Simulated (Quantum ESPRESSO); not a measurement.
# KMgF3 (cubic perovskite type): gap and tunnelling decay against the lattice constant, part 3 of 4

Wanted: energy, gap and decay constants of KMgF3 (cubic perovskite type) over a range of lattice constants.

Quantum ESPRESSO 7.5; plane-wave DFT, PBE, GBRV ultrasoft pseudopotentials.

So far: The starting structure; Self-consistent run, a = 3.905 Å; Complex bands with pwcond.x, a = 3.905 Å; SCF with pw.x, a = 4.03 Å.

## Step 5: Complex band structure, a = 4.03 Å

Level of this step: complex band structure by pwcond; plane-wave DFT, PBE, GBRV ultrasoft pseudopotentials (Quantum ESPRESSO).

Input file a1.cbs.in:

```
&inputcond
  outdir = './out'
  prefixl = 'a1.scf'
  band_file = 'a1.cbs'
  ikind = 0
  ewind = 4.0
  epsproj = 1e-05
  nz1 = 7
  energy0 = 9.45
  denergy = -0.35
/
3
  0.00000000 0.00000000 1.00000000
  0.50000000 0.00000000 1.00000000
  0.50000000 0.50000000 1.00000000
31
```

Started as:

```bash
$ OMP_NUM_THREADS=1 mpirun -n 2 pwcond.x -in a1.cbs.in > a1.cbs.out
```

The log of the run:

```text
[banner, memory and clock lines left out]
Program PWCOND v.7.5 starts
[citation notice left out]

[...]
./out/a1.scf.save/

     IMPORTANT: XC functional enforced from input :
     Exchange-correlation= PBE
                           (   1   4   3   4   0   0   0)
     Any further DFT definition will be discarded
     Please, verify this is what you really want

     Reading collected, re-writing distributed wavefunctions

===== INPUT FILE containing the left lead =====

     GEOMETRY:

     lattice parameter (alat)  =       7.6156  a.u.
[...]
Right moving states:
   k1(2pi/a)   k2(2pi/a)   E-Ef (eV)
   0.0838882  -0.0000000  -0.7000000
   0.0838882  -0.0000000  -0.7000000
 Left moving states:
   k1(2pi/a)   k2(2pi/a)   E-Ef (eV)
  -0.0838881  -0.0000000  -0.7000000
  -0.0838881  -0.0000000  -0.7000000

---  E-Ef =   -1.0500000  k =    0.5000000   0.5000000
---  ie =         31  ik =          3
 Nchannels of the left tip =            2
 Right moving states:
   k1(2pi/a)   k2(2pi/a)   E-Ef (eV)
  -0.0466102   0.0000000  -1.0500000
  -0.0466102   0.0000000  -1.0500000
 Left moving states:
   k1(2pi/a)   k2(2pi/a)   E-Ef (eV)
   0.0466106   0.0000000  -1.0500000
   0.0466106   0.0000000  -1.0500000

[...]
```

Wall time 65 s (2 MPI ranks of Intel Xeon 6975P-C (Granite Rapids), shared host); peak memory 0.18 GiB.

This step gave:

* peak of the smallest κ at the zone centre: 0.546 Å⁻¹
* energy of the peak at the zone centre: 2.8 eV

K across = (0, 0) in the cell's reciprocal vectors; values within 0.0025 1/Å of each other count once, columns are sorted by size at each energy, a dash where no further value was kept. Im kz of the slowest decaying states against energy, zero at the highest filled level of the SCF mesh:

```csv
energy (eV),decay 1 (Å⁻¹),decay 2 (Å⁻¹),decay 3 (Å⁻¹)
-1.05,0.396,0.454,0.668
-0.70,0.474,0.887,1.19
-0.35,0.432,0.48,0.906
0.00,0.266,0.5,0.59
0.35,0.363,0.636,0.673
0.70,0.425,0.715,0.727
1.05,0.468,0.764,0.77
1.40,0.498,0.791,0.811
1.75,0.52,0.81,0.843
2.10,0.534,0.823,0.868
2.45,0.542,0.832,0.887
2.80,0.546,0.837,0.903
3.15,0.544,0.839,0.912
3.50,0.539,0.838,0.901
3.85,0.529,0.835,0.888
4.55,0.496,0.821,0.858
4.90,0.472,0.811,0.841
5.25,0.443,0.799,0.821
5.60,0.408,0.784,0.8
5.95,0.364,0.768,0.777
6.30,0.309,0.749,0.752
6.65,0.233,0.725,0.917
7.00,0.099,0.695,0.703
7.35,0.662,0.675,0.896
7.70,0.626,0.643,0.883
8.05,0.586,0.607,0.868
8.40,0.541,0.565,0.851
8.75,0.488,0.515,0.831
9.10,0.426,0.453,0.809
9.45,0.347,0.372,0.783
```

## Step 6: Ground state, a = 4.154 Å

Input file a2.scf.in:

```
&control
  prefix = 'a2.scf'
  outdir = './out'
  pseudo_dir = './pseudo'
  calculation = 'scf'
  tprnfor = .true.
/
&system
  ibrav = 0
  nat = 5
  ntyp = 3
  ecutwfc = 40
  ecutrho = 200
  occupations = 'fixed'
  nbnd = 24
/
&electrons
  conv_thr = 1e-09
  mixing_beta = 0.6
  electron_maxstep = 120
/
ATOMIC_SPECIES
  K   39.0983  k_pbe_v1.4.uspp.F.UPF
  F   18.9984  f_pbe_v1.4.uspp.F.UPF
  Mg  24.3050  mg_pbe_v1.4.uspp.F.UPF
CELL_PARAMETERS angstrom
  4.15400000000000 0.00000000000000 0.00000000000000
  0.00000000000000 4.15400000000000 0.00000000000000
  0.00000000000000 0.00000000000000 4.15400000000000
ATOMIC_POSITIONS crystal
  K   0.000000000000 0.000000000000 0.000000000000
  F   0.500000000000 0.500000000000 0.000000000000
  Mg  0.500000000000 0.500000000000 0.500000000000
  F   0.500000000000 0.000000000000 0.500000000000
  F   0.000000000000 0.500000000000 0.500000000000
K_POINTS automatic
  6 6 6 0 0 0
```

Started as:

```bash
$ OMP_NUM_THREADS=1 mpirun -n 2 pw.x -nk 2 -in a2.scf.in > a2.scf.out
```

The log of the run:

```text
[banner, memory and clock lines left out]
Program PWSCF v.7.5 starts
[...]
Message from routine setup:
[...]
number of electrons       =        40.00
     number of Kohn-Sham states=           24
     kinetic-energy cutoff     =      40.0000  Ry
     charge density cutoff     =     200.0000  Ry
[...]
number of k points=    20
[...]
Dense  grid:    23031 G-vectors     FFT dimensions: (  36,  36,  36)
[...]
Starting wfcs are   25 randomized atomic wfcs
[...]
estimated scf accuracy    <       0.32352743 Ry
[...]
estimated scf accuracy    <       0.11220224 Ry
[...]
estimated scf accuracy    <       0.00374979 Ry
[...]
estimated scf accuracy    <       0.00022034 Ry
[...]
estimated scf accuracy    <       0.00000997 Ry
[...]
estimated scf accuracy    <       0.00000066 Ry
[...]
estimated scf accuracy    <       0.00000002 Ry
[...]
estimated scf accuracy    <          5.3E-09 Ry
[...]
estimated scf accuracy    <          1.1E-09 Ry
[...]
highest occupied, lowest unoccupied level (ev):     1.6921    8.1357
!    total energy              =    -328.88897815 Ry
     estimated scf accuracy    <          2.6E-12 Ry
[...]
one-electron contribution =    -194.97644914 Ry
     hartree contribution      =     112.38191729 Ry
     xc contribution           =     -54.35266351 Ry
     ewald contribution        =    -191.94178279 Ry
     convergence has been achieved in  10 iterations
[...]
Total force =     0.000000     Total SCF correction =     0.000000
[...]
```

Elapsed: 8.9 s, on 2 MPI ranks; peak memory 0.26 GiB.

Numbers from this step:

- free energy: -4474.7625 eV
- valence top, on the run's zero: 1.692 eV
- conduction bottom, on the run's zero: 8.136 eV
- gap by band count: 6.444 eV

The run needed 10 iterations to bring the estimated error under 1e-09 Ry.

## Step 7: Complex bands with pwcond.x, a = 4.154 Å

a2.cbs.in, as its differences from the input of step 5:

```diff
@@ -2,4 +2,4 @@
   outdir = './out'
-  prefixl = 'a1.scf'
-  band_file = 'a1.cbs'
+  prefixl = 'a2.scf'
+  band_file = 'a2.cbs'
   ikind = 0
```

Started as:

```bash
$ OMP_NUM_THREADS=1 mpirun -n 2 pwcond.x -in a2.cbs.in > a2.cbs.out
```

The log of the run:

```text
[banner, memory and clock lines left out]
Program PWCOND v.7.5 starts
[citation notice left out]

[...]
./out/a2.scf.save/

     IMPORTANT: XC functional enforced from input :
     Exchange-correlation= PBE
                           (   1   4   3   4   0   0   0)
     Any further DFT definition will be discarded
     Please, verify this is what you really want

     Reading collected, re-writing distributed wavefunctions

===== INPUT FILE containing the left lead =====

     GEOMETRY:

     lattice parameter (alat)  =       7.8499  a.u.
[...]
0.0482367  -0.0000000  -0.7000000
   0.0482367  -0.0000000  -0.7000000
 Left moving states:
   k1(2pi/a)   k2(2pi/a)   E-Ef (eV)
  -0.0482367  -0.0000000  -0.7000000
  -0.0482367  -0.0000000  -0.7000000

---  E-Ef =   -1.0500000  k =    0.5000000   0.5000000
---  ie =         31  ik =          3
 Nchannels of the left tip =            3
 Right moving states:
   k1(2pi/a)   k2(2pi/a)   E-Ef (eV)
  -0.1087484   0.0000000  -1.0500000
  -0.1087484   0.0000000  -1.0500000
   0.4076344   0.0000000  -1.0500000
 Left moving states:
   k1(2pi/a)   k2(2pi/a)   E-Ef (eV)
   0.1087484   0.0000000  -1.0500000
   0.1087484   0.0000000  -1.0500000
  -0.4076342  -0.0000000  -1.0500000

[...]
```

Elapsed: 70 s, on 2 MPI ranks; peak memory 0.18 GiB.

Read from the output:

```
peak of the smallest κ at the zone centre : 0.528 Å⁻¹
energy of the peak at the zone centre     : 2.45 eV
peak of the smallest κ at (1/2, 0)        : 0.875 Å⁻¹
```

K across = (0, 0) in the cell's reciprocal vectors; values within 0.0025 1/Å of each other count once, columns are sorted by size at each energy, a dash where no further value was kept. Im kz of the slowest decaying states against energy, zero at the highest filled level of the SCF mesh:

```csv
energy (eV),decay 1 (Å⁻¹),decay 2 (Å⁻¹),decay 3 (Å⁻¹)
-1.05,0.426,0.559,0.765
-0.70,0.018,0.577,0.885
-0.35,0.39,0.445,0.905
0.00,0.269,0.505,0.587
0.35,0.367,0.643,0.679
0.70,0.427,0.726,0.737
1.05,0.468,0.775,0.784
1.40,0.495,0.803,0.828
1.75,0.513,0.822,0.861
2.10,0.524,0.835,0.888
2.45,0.528,0.843,0.909
2.80,0.528,0.848,0.919
3.15,0.522,0.849,0.91
3.50,0.511,0.848,0.898
3.85,0.495,0.844,0.885
4.55,0.448,0.829,0.854
4.90,0.415,0.818,0.836
5.25,0.373,0.804,0.816
5.60,0.321,0.789,0.795
5.95,0.251,0.771,0.957
6.30,0.138,0.745,0.751
6.65,0.717,0.728,0.939
7.00,0.687,0.702,0.924
7.35,0.653,0.673,0.907
7.70,0.616,0.639,0.89
8.05,0.574,0.601,0.871
8.40,0.527,0.555,0.852
8.75,0.473,0.501,0.831
9.10,0.406,0.432,0.809
9.45,0.316,0.337,0.785
```

K across = (1/2, 0) in the cell's reciprocal vectors; values within 0.0025 1/Å of each other count once, columns are sorted by size at each energy, a dash where no further value was kept. The Im kz of the slowest decaying states by energy, zero at the highest filled level of the SCF mesh:

```csv
energy (eV),decay 1 (Å⁻¹),decay 2 (Å⁻¹),decay 3 (Å⁻¹)
-1.05,0.253,0.284,0.535
-0.70,0.01,0.198,0.325
-0.35,0.273,0.331,0.637
0.00,0.1,0.525,0.605
0.35,0.478,0.66,0.717
0.70,0.664,0.755,0.778
1.05,0.816,0.827,0.956
1.40,0.841,0.885,0.971
1.75,0.857,0.933,1.02
2.10,0.868,0.973,1.04
2.45,0.874,1.01,1.06
2.80,0.875,1.04,1.07
3.15,0.874,1.00,1.06
3.50,0.87,0.975,1.09
3.85,0.864,0.946,1.10
4.55,0.844,0.89,1.11
4.90,0.829,0.861,1.11
5.25,0.813,0.831,1.11
5.60,0.794,0.8,1.09
5.95,0.767,0.771,1.04
6.30,0.732,0.745,0.998
6.65,0.694,0.716,0.957
7.00,0.653,0.682,0.916
7.35,0.609,0.642,0.875
7.70,0.559,0.595,0.833
8.05,0.501,0.538,0.788
8.40,0.434,0.467,0.741
8.75,0.35,0.372,0.691
9.10,0.216,0.231,0.635
9.45,0.572,0.796,0.994
```

K across = (1/2, 1/2) in the cell's reciprocal vectors; values within 0.0025 1/Å of each other count once, columns are sorted by size at each energy, a dash where no further value was kept. Im kz of the slowest decaying states against energy, zero at the highest filled level of the SCF mesh:

```csv
energy (eV),decay 1 (Å⁻¹),decay 2 (Å⁻¹),decay 3 (Å⁻¹)
-1.05,0.473,0.729,1.41
-0.70,0.364,0.594,1.23
-0.35,0.512,0.675,1.10
0.00,0.613,0.737,1.45
0.35,0.398,0.69,0.786
0.70,0.536,0.75,0.828
1.05,0.627,0.8,0.863
1.40,0.694,0.84,0.894
1.75,0.744,0.872,0.922
2.10,0.783,0.898,0.946
2.45,0.812,0.919,0.968
2.80,0.834,0.935,0.988
3.15,0.85,0.946,1.01
3.50,0.86,0.954,1.02
3.85,0.865,0.958,1.03
4.55,0.862,0.958,1.06
4.90,0.854,0.953,1.06
5.25,0.843,0.946,1.07
5.60,0.829,0.936,1.07
5.95,0.811,0.924,1.05
6.30,0.79,0.909,1.01
6.65,0.765,0.891,0.97
7.00,0.736,0.87,0.929
7.35,0.703,0.846,0.886
7.70,0.665,0.818,0.842
8.05,0.621,0.785,0.796
8.40,0.571,0.746,1.01
8.75,0.511,0.697,0.979
9.10,0.438,0.634,0.642
9.45,0.344,0.543,0.583
```

## Step 8: Self-consistent run, a = 4.279 Å

a3.scf.in, as its differences from the input of step 6:

```diff
@@ -1,3 +1,3 @@
 &control
-  prefix = 'a2.scf'
+  prefix = 'a3.scf'
   outdir = './out'
@@ -26,5 +26,5 @@
 CELL_PARAMETERS angstrom
-  4.15400000000000 0.00000000000000 0.00000000000000
-  0.00000000000000 4.15400000000000 0.00000000000000
-  0.00000000000000 0.00000000000000 4.15400000000000
+  4.27900000000000 0.00000000000000 0.00000000000000
+  0.00000000000000 4.27900000000000 0.00000000000000
+  0.00000000000000 0.00000000000000 4.27900000000000
 ATOMIC_POSITIONS crystal
```

Started as:

```bash
$ OMP_NUM_THREADS=1 mpirun -n 2 pw.x -nk 2 -in a3.scf.in > a3.scf.out
```

The log of the run:

```text
[banner, memory and clock lines left out]
Program PWSCF v.7.5 starts
[...]
Message from routine setup:
[...]
number of electrons       =        40.00
     number of Kohn-Sham states=           24
     kinetic-energy cutoff     =      40.0000  Ry
     charge density cutoff     =     200.0000  Ry
[...]
number of k points=    20
[...]
Dense  grid:    25341 G-vectors     FFT dimensions: (  40,  40,  40)
[...]
Starting wfcs are   25 randomized atomic wfcs
[...]
estimated scf accuracy    <       0.33736202 Ry
[...]
estimated scf accuracy    <       0.12613192 Ry
[...]
estimated scf accuracy    <       0.00448221 Ry
[...]
estimated scf accuracy    <       0.00025561 Ry
[...]
estimated scf accuracy    <       0.00001394 Ry
[...]
estimated scf accuracy    <       0.00000095 Ry
[...]
estimated scf accuracy    <       0.00000003 Ry
[...]
estimated scf accuracy    <       0.00000001 Ry
[...]
estimated scf accuracy    <          1.8E-09 Ry
[...]
highest occupied, lowest unoccupied level (ev):     1.0077    6.8944
!    total energy              =    -328.87074225 Ry
     estimated scf accuracy    <          1.3E-11 Ry
[...]
one-electron contribution =    -204.00610204 Ry
     hartree contribution      =     115.71325437 Ry
     xc contribution           =     -54.24319822 Ry
     ewald contribution        =    -186.33469636 Ry
     convergence has been achieved in  10 iterations
[...]
Total force =     0.000000     Total SCF correction =     0.000000
[...]
```

Elapsed: 8.9 s, on 2 MPI ranks; peak memory 0.21 GiB; 17 s of CPU time.

Numbers from this step:

| Property | Result |
| --- | --- |
| free energy | -4474.5144 eV |
| valence top, on the run's zero | 1.008 eV |
| conduction bottom, on the run's zero | 6.894 eV |
| gap by band count | 5.887 eV |

## Step 9: Complex band structure, a = 4.279 Å

a3.cbs.in, as its differences from the input of step 7:

```diff
@@ -2,4 +2,4 @@
   outdir = './out'
-  prefixl = 'a2.scf'
-  band_file = 'a2.cbs'
+  prefixl = 'a3.scf'
+  band_file = 'a3.cbs'
   ikind = 0
```

Started as:

```bash
$ OMP_NUM_THREADS=1 mpirun -n 2 pwcond.x -in a3.cbs.in > a3.cbs.out
```

The log of the run:

```text
[banner, memory and clock lines left out]
Program PWCOND v.7.5 starts
[citation notice left out]

[...]
./out/a3.scf.save/

     IMPORTANT: XC functional enforced from input :
     Exchange-correlation= PBE
                           (   1   4   3   4   0   0   0)
     Any further DFT definition will be discarded
     Please, verify this is what you really want

     Reading collected, re-writing distributed wavefunctions

===== INPUT FILE containing the left lead =====

     GEOMETRY:

     lattice parameter (alat)  =       8.0861  a.u.
[...]
0.0071437  -0.0000000  -0.7000000
   0.0071437  -0.0000000  -0.7000000
 Left moving states:
   k1(2pi/a)   k2(2pi/a)   E-Ef (eV)
  -0.0071436  -0.0000000  -0.7000000
  -0.0071436  -0.0000000  -0.7000000

---  E-Ef =   -1.0500000  k =    0.5000000   0.5000000
---  ie =         31  ik =          3
 Nchannels of the left tip =            3
 Right moving states:
   k1(2pi/a)   k2(2pi/a)   E-Ef (eV)
  -0.1793777   0.0000000  -1.0500000
  -0.1793777   0.0000000  -1.0500000
   0.3423169  -0.0000000  -1.0500000
 Left moving states:
   k1(2pi/a)   k2(2pi/a)   E-Ef (eV)
   0.1793778   0.0000000  -1.0500000
   0.1793778   0.0000000  -1.0500000
  -0.3423168  -0.0000000  -1.0500000

[...]
```

Wall time 79 s (2 MPI ranks); peak memory 0.18 GiB; 2.6 min of CPU time.

Read from the output:

* peak of the smallest κ at the zone centre: 0.512 Å⁻¹
* energy of the peak at the zone centre: 2.1 eV
* peak of the smallest κ at (1/2, 0): 0.845 Å⁻¹

K across = (0, 0) in the cell's reciprocal vectors; values within 0.0025 1/Å of each other count once, columns are sorted by size at each energy, a dash where no further value was kept. Table of Im kz of the slowest decaying states by energy, zero at the highest filled level of the SCF mesh:

```csv
energy (eV),decay 1 (Å⁻¹),decay 2 (Å⁻¹),decay 3 (Å⁻¹)
-1.05,0.444,0.636,0.843
-0.70,0.215,0.355,0.682
-0.35,0.329,0.367,0.898
0.00,0.271,0.505,0.582
0.35,0.37,0.649,0.685
0.70,0.428,0.737,0.746
1.05,0.466,0.786,0.799
1.40,0.49,0.813,0.844
1.75,0.505,0.832,0.88
2.10,0.512,0.845,0.908
2.45,0.512,0.853,0.921
2.80,0.507,0.857,0.913
3.15,0.496,0.858,0.903
3.50,0.479,0.856,0.891
3.85,0.457,0.851,0.878
4.55,0.391,0.834,0.845
4.90,0.345,0.822,0.827
5.25,0.284,0.806,0.975
5.60,0.195,0.784,0.791
5.95,0.76,0.772,0.945
6.30,0.733,0.751,0.929
6.65,0.705,0.727,0.911
7.00,0.673,0.699,0.893
7.35,0.639,0.668,0.874
7.70,0.6,0.632,0.854
8.05,0.557,0.59,0.833
8.40,0.508,0.54,0.81
8.75,0.029,0.45,0.48
9.10,0.377,0.401,0.759
9.45,0.272,0.284,0.73
```

(Continued in part 4 of 4.)

[Logs are printed without paths, hosts, clocks, repeated set-up lines and the standing remarks that a program may print on its own settings, such as how far it seeks lower states.]

[Hosts, paths, dates, database ids (printed as entryN), source tags and the programs' standing remarks are cut or masked in the printed files.]

[Maps of the electrostatic potential energy from the unnamed code leave out the sawtooth potential of an applied field or a dipole correction, so their vacuum need not be flat; planar profiles and work functions include it.]
